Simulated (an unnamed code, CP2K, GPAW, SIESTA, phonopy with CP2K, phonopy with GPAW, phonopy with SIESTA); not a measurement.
# BiB (Fm-3m): zone-centre modes from displaced atoms

Wanted: relaxed cell and Γ modes of BiB (Fm-3m), from more than one program.

Method: DFT LDA, scalar-relativistic, plane waves, PAW (first level), in the unnamed code.

The structure was built from a prototype and need not be the compound's stable phase.

### 1. The starting structure

It takes space group Fm-3m (No. 225, cubic). The conventional cell has a = 5.200 Å, b = 5.200 Å, c = 5.200 Å, α = 90.00°, β = 90.00°, γ = 90.00°. B has 6 Bi at 2.60 Å nearest. Bi has 6 B at 2.60 Å nearest. Farther neighbours are not listed.

### 2. A probe with smearing

A cheap run with smearing and empty bands tells whether the crystal has a gap, which sets the smearing width and the k meshes later on.

input.yaml

```yaml
crystal:
  lattice:
    - [0.0, 2.6, 2.6]
    - [2.6, 0.0, 2.6]
    - [2.6, 2.6, 0.0]
  atoms:
    - { symbol: B, position: [0.0, 0.0, 0.0] }
    - { symbol: Bi, position: [0.5, 0.5, 0.5] }
kpoints:
  mp_grid: { grid: [6, 6, 6] }
hamiltonian:
  xc: lda
scf:
  occupations: { method: gaussian, width: 0.1 }
output:
  forces: true
  stress: true
  eigenvalues: true
```

Command:

```sh
> dft run input.yaml --threads 2 --pin off --max-ram 5120MiB --backend cpu --events-out ev --progress --plain --runs-dir out
```

Numbers of over 12 decimals in the logs are rounded to 6 here.

The program printed:

```text
Engine: dft, aarch64-unknown-linux-gnu
Pseudopotentials: kind: paw
Pseudopotential: B, paw, valence charge 3, recommended cutoff 420 eV (normal), B.paw
Pseudopotential: Bi, paw, valence charge 15, recommended cutoff 420 eV (normal), Bi.paw
Functional definition: SPW92
  exchange = slater_x
  correlation = pw_c
Crystal: 2 atoms, lattice volume = 35.152 Å³
Basis set: ecut = 420 eV, 701 PW (Γ)
Bands: 13, of which v1, the nominal top of the filled ones, is band 9 counted from 1 (8 counted from 0)
Symmetry: 48 space group operations
Space group: Fm-3m (ITA 225), of the structure as read, at distance tolerance 3.3e-5 Å
k-points: 16 of 216
Non-local potential: B, projectors of the file, l = 0: 2, l = 1: 2, l = 2: 1
Non-local potential: Bi, projectors of the file, l = 0: 2, l = 1: 2, l = 2: 2, l = 3: 2
PAW form: soft (Blöchl's): semilocal exchange-correlation on the pseudo side does not see the compensation charge
[...]
E_ewald      = -1621.252879
  E_core_change = 0.040949  (= ΣΔE_core)
  E_smearing   = -0.005267  (= −TS)
  E_closure    = 0.000000  (closes the sum)
  Σ components = -12233.230090   (vs F -12233.230090, Δ=0.00e0)
--- Forces (eV/Å), atoms counted from 1 ---
  atom   1  B     -0.00000000     0.00000000     0.00000000
  atom   2  Bi     0.00000000    -0.00000000    -0.00000000
  max |Σ_I F_I| component: 5.79e-29 eV/Å
--- Stress (GPa, compression-positive) ---
       -1.287278       0.000000      -0.000000
       -0.000000      -1.287278       0.000000
       -0.000000       0.000000      -1.287278
  P = ⅓ Tr σ = -1.2873 GPa (-12.873 kbar)
--- Band table (eV; the first three rows and the last of 16) ---
  k-point 0: bands = [... 5 lower, -2.0823, 12.2713, 12.2713, 12.2713, 12.8719, 19.1142, 19.1142, 19.1142]
  k-point 1: bands = [... 5 lower, -1.6409, 9.3326, 12.3849, 12.3849, 14.6025, 17.5384, 17.6571, 17.6571]
  k-point 2: bands = [... 5 lower, -0.3836, 5.9317, 12.8141, 12.8141, 15.1300, 15.5573, 15.5573, 16.0882]
  k-point 15: bands = [... 5 lower, 1.9927, 6.5397, 6.6321, 8.2196, 12.8732, 18.0154, 18.1637, 20.7284]
[key lines of the parts left out:]
SCF converged after 6 iterations
Free energy (F): -12233.230090 eV
Fermi energy:    12.382494 eV
```

Elapsed: 3 s, on 2 threads of Arm Neoverse N1, shared host; peak memory 0.24 GiB; 1.3 s of CPU time.

Numbers from this step:

- pressure: -1.287 GPa
- volume per atom: 17.58 Å³
- gap on the k-mesh: 0 eV

No gap opens on this mesh, so smearing is kept; the start stands at -1.3 GPa.

### 3. Relaxation

Harmonic phonons need atoms free of forces, and the cell at zero pressure is wanted, so the reference level first brings cell and atoms to rest.

input.yaml, the sections that differ from step 2:

```yaml
kpoints:
  mp_grid: { grid: [14, 14, 14] }
relax:
  adjacent_minimum: "off"
  f_tol: 0.005
  max_steps: 80
  cell: { stress_tol: 0.05 }
# crystal, hamiltonian, scf, output: as in step 2
```

The program printed:

```text
[...]
Crystal: 2 atoms, lattice volume = 35.152 Å³
Basis set: ecut = 420 eV, 701 PW (Γ)
Bands: 13, of which v1, the nominal top of the filled ones, is band 9 counted from 1 (8 counted from 0)
Symmetry: 48 space group operations
[...]
k-points: 104 of 2744
[...]
SCF iter   1: F=—  HF=-12233.264562 eV  |F-HF|=—  |Δ(HF+E_count)|=         —  Δρ=6.33e-3  dr2=1.72e-2  ethr=1.77e-3  ⟨swp⟩=5.1  Hψ=6690  notcnv=0
[...]
SCF iter   6: F=-12233.258817 eV  HF=-12233.258817 eV  |F-HF|=5.78e-10  |Δ(HF+E_count)|=   5.72e-8  Δρ=5.20e-6  dr2=9.68e-9  ethr=5.56e-10  ⟨swp⟩=6.2  Hψ=6381  notcnv=0
SCF 1 converged in 6 iterations: F = -12233.258817 eV  dr2 = 9.68e-9
[...]
relax step   1: F+E_penalty+E_count = -12233.25881653 eV  Δ(F+E_penalty+E_count) = +0.000e0 eV  max|allowed force component| = 7.202e-29 eV/Å  Δτ_max = 0.0000 Å  P = -1.603 GPa  Ω = 35.152 Å³  (6 SCF iters, dr2 threshold 1.00e-7 eV, accepted)
[...]
relax step   2: F+E_penalty+E_count = -12233.25796283 eV  Δ(F+E_penalty+E_count) = +8.537e-4 eV  max|allowed force component| = 4.212e-29 eV/Å  Δτ_max = 0.0000 Å  P = +2.099 GPa  Ω = 33.847 Å³  energy of the carried Pulay correction = +6.530e-4 eV  (5 SCF iters, dr2 threshold 2.00e-7 eV, rejected (line search))
[...]
relax step   4: F+E_penalty+E_count = -12233.26214942 eV  Δ(F+E_penalty+E_count) = -1.408e-5 eV  max|allowed force component| = 3.370e-29 eV/Å  Δτ_max = 0.0000 Å  P = -0.001 GPa  Ω = 34.555 Å³  energy of the carried Pulay correction = +2.960e-4 eV  (4 SCF iters, dr2 threshold 8.59e-9 eV, accepted)
[...]
relax step   5: F+E_penalty+E_count = -12233.26187610 eV  Δ(F+E_penalty+E_count) = +2.733e-4 eV  max|allowed force component| = 2.539e-29 eV/Å  Δτ_max = 0.0000 Å  P = -0.005 GPa  Ω = 34.555 Å³  stress off target by 4.60e-3 GPa  SCF on the basis re-selected at this cell (its energy is not comparable with the rows above)  (4 SCF iters)
basis re-selected at this cell: Δ(F+E_penalty+E_count) = +2.733e-4 eV, ΔP = -0.004 GPa vs the last step (what re-selecting the basis moved, of the pressure what is left beyond the Pulay correction that the steps carried, after the strain that the cell walked since its last selection, with what the two solves' SCF thresholds leave and, on support functions, any second-order correction that the steps lacked; it is no m [...]
SCF converged after 4 iterations
Free energy (F): -12233.261876 eV
[...]
Internal energy: -12233.256464 eV  (E = F + TS)
E sigma→0 (E₀):  -12233.259170 eV
Entropy (-TS):   -0.005413 eV (-2.706 meV/atom)
Fermi energy:    12.663540 eV
[...]
--- Stress (GPa, compression-positive) ---
       -0.004604       0.000000      -0.000000
        0.000000      -0.004604       0.000000
       -0.000000       0.000000      -0.004604
  P = ⅓ Tr σ = -0.0046 GPa (-0.046 kbar)
--- Band table (eV; the first three rows and the last of 104) ---
  k-point 0: bands = [... 5 lower, -1.9338, 12.5560, 12.5560, 12.5560, 13.3448, 19.5251, 19.5251, 19.5251]
  k-point 1: bands = [... 5 lower, -1.8508, 11.5786, 12.5758, 12.5758, 14.0887, 19.0506, 19.1610, 19.1610]
  k-point 2: bands = [... 5 lower, -1.6029, 10.1437, 12.6396, 12.6396, 14.8379, 18.1697, 18.3441, 18.3441]
  k-point 103: bands = [... 5 lower, 2.3061, 6.5199, 7.2111, 7.9204, 14.3853, 17.1784, 19.2948, 20.4676]
--- Relaxed structure (4 steps of the walk, 3 accepted, 1 SCFs on fresh bases) ---
  F+E_penalty+E_count = -12233.26187610 eV   max|allowed force component| = 2.539e-29 eV/Å   (the final SCF, on the basis selected at the relaxed cell)
  cell:  # Å, volume = 34.5545 Å³
    - [0, 2.585184, 2.585184]
    - [2.585184, 0, 2.585184]
    - [2.585184, 2.585184, 0]
  atoms:
    - { symbol: B, position: [0, 0, 0] }
    - { symbol: Bi, position: [0.5, 0.5, 0.5] }
```

Wall time 13 s (2 threads); peak memory 0.32 GiB.

The steps of the relaxation:

```tsv
step	energy less that of the first step (eV)	largest force component (eV/Å)	pressure (GPa)	volume (Å³)
1	0.0000	0.0000	-1.60	35.15
2	0.0009	0.0000	2.10	33.85
3	-0.0033	0.0000	-0.06	34.58
4	-0.0033	0.0000	0.00	34.55
5*	-0.0031	0.0000	0.00	34.55
```

Relaxation steps marked * repeat the geometry before them on a plane-wave basis chosen anew for their cell, so energy and pressure can jump there. Relaxation step 2 was tried and not accepted.

Forces are held to the 48 operations that the run works with; a distortion that breaks them can't arise in this run.

```tsv
conventional cell, symmetrised	before	after	change
a (Å)	5.200	5.170	-0.6 %
b (Å)	5.200	5.170	-0.6 %
c (Å)	5.200	5.170	-0.6 %
volume (Å³/atom)	17.58	17.28	-1.7 %
```

Final coordinates:

```cif
data_structure
_symmetry_space_group_name_H-M 'P 1'
_symmetry_Int_Tables_number 1
_cell_length_a 3.6560
_cell_length_b 3.6560
_cell_length_c 3.6560
_cell_angle_alpha 60.000
_cell_angle_beta 60.000
_cell_angle_gamma 60.000
_cell_volume 34.55
loop_
_atom_site_label
_atom_site_type_symbol
_atom_site_fract_x
_atom_site_fract_y
_atom_site_fract_z
_atom_site_occupancy
B1 B 0.00000 0.00000 0.00000 1
Bi2 Bi 0.50000 0.50000 0.50000 1
```

Worked out from the results:

- pressure: -0.004604 GPa
- volume per atom: 17.28 Å³

### 4. Tight relaxation

Linear response wants forces and stress near zero, so the relaxation is tightened. Mesh or smearing change with it, which can move the cell a little.

input.yaml

```yaml
crystal:
  lattice:
    - [0.0, 2.5851844787, 2.5851844787]
    - [2.5851844787, 0.0, 2.5851844787]
    - [2.5851844787, 2.5851844787, 0.0]
  atoms:
    - { symbol: B, position: [0.0, 0.0, 0.0] }
    - { symbol: Bi, position: [0.5, 0.5, 0.5] }
kpoints:
  mp_grid: { grid: [16, 16, 16] }
hamiltonian:
  xc: lda
scf:
  occupations: { method: methfessel_paxton, width: 0.15 }
output:
  forces: true
  stress: true
  eigenvalues: true
relax:
  adjacent_minimum: "off"
  f_tol: 0.001
  max_steps: 60
  cell: { stress_tol: 0.01 }
```

The program printed:

```text
[...]
Crystal: 2 atoms, lattice volume = 34.555 Å³
Basis set: ecut = 420 eV, 645 PW (Γ)
Bands: 13, of which v1, the nominal top of the filled ones, is band 9 counted from 1 (8 counted from 0)
Symmetry: 48 space group operations
[...]
k-points: 145 of 4096
[...]
SCF iter   1: F=—  HF=-12233.266219 eV  |F-HF|=—  |Δ(HF+E_count)|=         —  Δρ=6.32e-3  dr2=1.64e-2  ethr=1.77e-3  ⟨swp⟩=5.0  Hψ=9242  notcnv=0
[...]
SCF iter   6: F=-12233.260762 eV  HF=-12233.260762 eV  |F-HF|=1.46e-10  |Δ(HF+E_count)|=   5.84e-8  S|Δr|=    0.00e0  Δρ=5.25e-6  dr2=1.00e-8  ethr=5.56e-10  ⟨swp⟩=6.0  Hψ=8768  notcnv=0
SCF 1 converged in 6 iterations: F = -12233.260762 eV  dr2 = 1.00e-8
[...]
relax step   1: F+E_penalty+E_count = -12233.26076178 eV  Δ(F+E_penalty+E_count) = +0.000e0 eV  max|allowed force component| = 5.532e-29 eV/Å  Δτ_max = 0.0000 Å  P = -0.066 GPa  Ω = 34.555 Å³  (6 SCF iters, dr2 threshold 1.00e-7 eV, accepted)
[...]
relax step   2: F+E_penalty+E_count = -12233.26078619 eV  Δ(F+E_penalty+E_count) = -2.442e-5 eV  max|allowed force component| = 2.878e-28 eV/Å  Δτ_max = 0.0000 Å  P = +0.077 GPa  Ω = 34.504 Å³  energy of the carried Pulay correction = +2.610e-5 eV  (4 SCF iters, dr2 threshold 1.08e-8 eV, rejected (line search))
[...]
relax step   4: F+E_penalty+E_count = -12233.26076713 eV  Δ(F+E_penalty+E_count) = +1.151e-5 eV  max|allowed force component| = 2.374e-28 eV/Å  Δτ_max = 0.0000 Å  P = -0.000 GPa  Ω = 34.531 Å³  stress off target by 1.86e-4 GPa  SCF on the basis re-selected at this cell (its energy is not comparable with the rows above)  (4 SCF iters)
[...]
SCF converged after 4 iterations
Stability not checked: this state was not tested for a lower state beside it, because cold or Methfessel-Paxton smearing, or corrected tetrahedra, fill the levels in a way that the test cannot read (fill_not_monotonic; see scf.lower_state_search)
Free energy (F): -12233.260767 eV
[...]
Internal energy: -12233.259860 eV  (E = F + TS)
E sigma→0 (E₀):  -12233.260540 eV
Entropy (-TS):   -0.000907 eV (-0.454 meV/atom)
Fermi energy:    12.660979 eV
[...]
--- Stress (GPa, compression-positive) ---
       -0.000186       0.000000       0.000000
        0.000000      -0.000186       0.000000
        0.000000       0.000000      -0.000186
  P = ⅓ Tr σ = -0.0002 GPa (-0.002 kbar)
--- Band table (eV; the first three rows and the last of 145) ---
  k-point 0: bands = [... 5 lower, -1.9288, 12.5680, 12.5680, 12.5680, 13.3642, 19.5407, 19.5407, 19.5407]
  k-point 1: bands = [... 5 lower, -1.8652, 11.7576, 12.5832, 12.5832, 13.9955, 19.1655, 19.2554, 19.2554]
  k-point 2: bands = [... 5 lower, -1.6751, 10.5286, 12.6311, 12.6311, 14.6954, 18.4026, 18.5844, 18.5844]
  k-point 144: bands = [... 5 lower, 2.3270, 6.4662, 7.5591, 7.5591, 14.8840, 16.6933, 19.9178, 19.9178]
--- Relaxed structure (3 steps of the walk, 2 accepted, 1 SCFs on fresh bases) ---
[...]
cell:  # Å, volume = 34.5312 Å³
    - [0, 2.584602, 2.584602]
    - [2.584602, 0, 2.584602]
    - [2.584602, 2.584602, 0]
  atoms:
    - { symbol: B, position: [0, 0, 0] }
    - { symbol: Bi, position: [0.500000, 0.500000, 0.500000] }
```

The job ended after 12 s (2 threads; peak memory 0.34 GiB).

Little changed from the start: no atom moved by 0.005 Å and no cell edge by 0.1 %.

Worked out from the results:

| Property | Result |
| --- | --- |
| pressure | -1.86e-4 GPa |
| volume per atom | 17.27 Å³ |

The pressure is down to 1.9e-4 GPa, small enough for phonons.

### 5. Linear response in the unnamed code

Linear response needs no supercell and no finite shift, so it serves as the reference.

input.yaml

```yaml
crystal:
  lattice:
    - [0.0, 2.5846022637, 2.5846022637]
    - [2.5846022637, 0.0, 2.5846022637]
    - [2.5846022637, 2.5846022637, 0.0]
  atoms:
    - { symbol: B, position: [0.0, 0.0, 0.0] }
    - { symbol: Bi, position: [0.5, 0.5, 0.5] }
kpoints:
  mp_grid: { grid: [16, 16, 16] }
hamiltonian:
  xc: lda
scf:
  occupations: { method: fermi_dirac, width: 0.1 }
output:
  eigenvalues: true
phonons:
  method: dfpt
```

The program printed:

```text
[...]
Crystal: 2 atoms, lattice volume = 34.531 Å³
Basis set: ecut = 420 eV, 645 PW (Γ), exchange–correlation on 50×50×50 points (8 copies of the dense FFT grid, shifted against one another)
Bands: 13, of which v1, the nominal top of the filled ones, is band 9 counted from 1 (8 counted from 0)
Symmetry: 48 space group operations
k-points: 349 of 4096 (irreducible under 8 space group operations, time reversal used)
[...]
SCF iter   1: F=—  HF=-12233.281487 eV  |F-HF|=—  |Δ(HF+E_count)|=         —  Δρ=6.27e-3  dr2=1.60e-2  ethr=1.77e-3  ⟨swp⟩=5.1  Hψ=22498  notcnv=0
[...]
SCF iter   8: F=-12233.276062 eV  HF=-12233.276062 eV  |F-HF|=1.09e-11  |Δ(HF+E_count)|=  9.28e-11  Δρ=1.37e-7  dr2=5.78e-12  ethr=1.00e-12  ⟨swp⟩=5.0  Hψ=24515  notcnv=0
the search or the solves at the SCF's close seem to have found levels that the self-consistency loop had missed (the run counts 2). By its estimate they hold under 1e-12 electrons; where the run keeps them, the occupations were computed again with them
SCF 1 converged in 8 iterations: F = -12233.276062 eV  dr2 = 5.78e-12
[...]
DFPT response loops at Γ: preconditioner auto → Kerker (q_TF=auto, 2.448 Å⁻¹) (partly filled bands, converged f_vac=0.000); β = 1.00, the filter's whole step (`scf.mixing.beta` (0.50) is not read by the response loops under this deck's `scf.mixing.preconditioner`; to damp them name `kerker` or `kerker_dos`, under which they read `scf.mixing.beta`, and type it under 1.00, their step now; both keys bind the ground state too); Broyden in place of MSR1
SCF converged after 8 iterations
Free energy (F): -12233.276062 eV
[...]
Internal energy: -12233.245984 eV  (E = F + TS)
E sigma→0 (E₀):  -12233.261023 eV
Entropy (-TS):   -0.030078 eV (-15.039 meV/atom)
Fermi energy:    12.674659 eV
[...]
--- Band table (eV; the first three rows and the last of 349) ---
  k-point 0: bands = [... 5 lower, -1.9287, 12.5690, 12.5690, 12.5690, 13.3653, 19.5409, 19.5409, 19.5409]
  k-point 1: bands = [... 5 lower, -1.8651, 11.7584, 12.5841, 12.5841, 13.9966, 19.1657, 19.2556, 19.2556]
  k-point 2: bands = [... 5 lower, -1.6750, 10.5294, 12.6320, 12.6320, 14.6965, 18.4029, 18.5846, 18.5846]
  k-point 348: bands = [... 5 lower, 2.3268, 6.4672, 7.5594, 7.5594, 14.8852, 16.6936, 19.9185, 19.9185]
--- Phonons (Γ-DFPT): 2 representative perturbations + reference, on 349 of 4096 k-points (Σ response iterations 6) ---
  k mesh reduced under 8 symmetry operations, with k and −k counted as one. Each operation leaves every solved perturbation unchanged. A smaller set is not used because it would not reduce the number of displacements times k-points to solve
  ASR residual: 6.003e-5 → 0.000e0 eV/Å²; symmetrization residual: 1.502e-6 eV/Å²
  ASR residual per site (eV/Å²): 6.00e-5 1.75e-5
  Γ frequencies (cm⁻¹): 0.00 0.00 0.00 230.67 230.67 230.67
  non-analytic LO–TO correction: not included (Born effective charges unavailable; polar crystals: no LO–TO splitting at Γ)
```

Elapsed: 71 s, on 2 threads; peak memory 0.74 GiB.

Numbers from this step:

```yaml
sum_rule_residual_before_enforcement: 6.00e-5 eV/Å²
highest_optical_zone_centre_mode_no_lo_to_term: 230.7 cm⁻¹
lowest_optical_zone_centre_mode: 230.7 cm⁻¹
```

No LO-TO term; unit eigenvectors of the mass-weighted matrix. The modes at Γ (shares of kinetic energy by element, %):

```tsv
mode	frequency (cm⁻¹)	symmetry	B %	Bi %
1	0.0	T1u	5	95
2	0.0	T1u	5	95
3	0.0	T1u	5	95
4	230.7	T1u	95	5
5	230.7	T1u	95	5
6	230.7	T1u	95	5
```

Displacements in mode 5 (230.7 cm⁻¹), the largest set to 1:
```
B1   0.00  0.79  1.00
Bi2  0.00 -0.04 -0.05
```

The lowest optical mode at Γ lies at 231 cm⁻¹.

### 6. Displaced cells, GPAW LDA

At the zone centre all cells move alike, so single atoms of the unit cell are moved, by 0.02 Å along the few directions that symmetry leaves unlike. Plane waves don't move with the atoms and converge with the cutoff; the PAW setups add fixed atomic parts.

This step: DFT LDA, scalar-relativistic, plane waves, GPAW PAW setups (GPAW 26.7.0).

forces.py

```python
import os
import numpy as np
from ase.io import read, write
from gpaw import GPAW, PW, FermiDirac
from glob import glob
from ase.parallel import parprint, world

def calculator(label):
    return GPAW(mode=PW(500), xc='LDA', kpts={'size': (16, 16, 16), 'gamma': True}, occupations=FermiDirac(0.1),
                convergence={'forces': 1e-4, 'density': 1e-7}, maxiter=200, txt=label + '.txt')

forces = []
for name in sorted(glob('POSCAR-*')):
    atoms = read(name, format='vasp')
    atoms.calc = calculator(name.replace('POSCAR', 'disp'))
    forces.append(atoms.get_forces())
    parprint(name, 'energy', round(atoms.get_potential_energy(), 6), 'eV  largest force', round(float(abs(forces[-1]).max()), 5), 'eV/A', flush=True)
if world.rank == 0:
    np.save('forces.npy', np.array(forces))
```

POSCAR

```
B  Bi
 1.0000000000000000
     0.0000000000000000    2.5846022636539829    2.5846022636539829
     2.5846022636539829    0.0000000000000000    2.5846022636539829
     2.5846022636539829    2.5846022636539829   -0.0000000000000000
 B   Bi 
   1   1
Direct
  0.0000000000000000 -0.0000000000000000 -0.0000000000000000
  0.4999999999999999  0.4999999999999999  0.4999999999999999
```

displace.py

```python
import phonopy
from phonopy.interface.calculator import read_crystal_structure, write_supercells_with_displacements

cell, info = read_crystal_structure('POSCAR', interface_mode='vasp')
ph = phonopy.Phonopy(cell, supercell_matrix=[1, 1, 1], primitive_matrix='P')
ph.generate_displacements(distance=0.02)
write_supercells_with_displacements('vasp', ph.supercell, ph.supercells_with_displacements)
ph.save('phonopy_disp.yaml')
print(len(ph.supercells_with_displacements), 'displaced supercells of', len(ph.supercell), 'atoms')
```

Command:

```sh
> python displace.py
> mpirun -n 2 gpaw python forces.py
```

The program printed:

```text
POSCAR-001 energy -10.512811 eV  largest force 0.02657 eV/A
POSCAR-002 energy -10.512811 eV  largest force 0.02657 eV/A
```

Numbers from this step:

```yaml
net_force_left_over_by_displaced_cell: 0, 0 eV/Å
```

The largest force component is 0.027 eV/Å.

[end of part 1 of 3]

[Host names and launcher messages were left out of these logs when they were recorded.]

[Logs are printed without paths, hosts, clocks, repeated set-up lines and the standing remarks that a program may print on its own settings, such as how far it seeks lower states.]

[Hosts, paths, dates, database ids (printed as entryN), source tags and the programs' standing remarks are cut or masked in the printed files.]
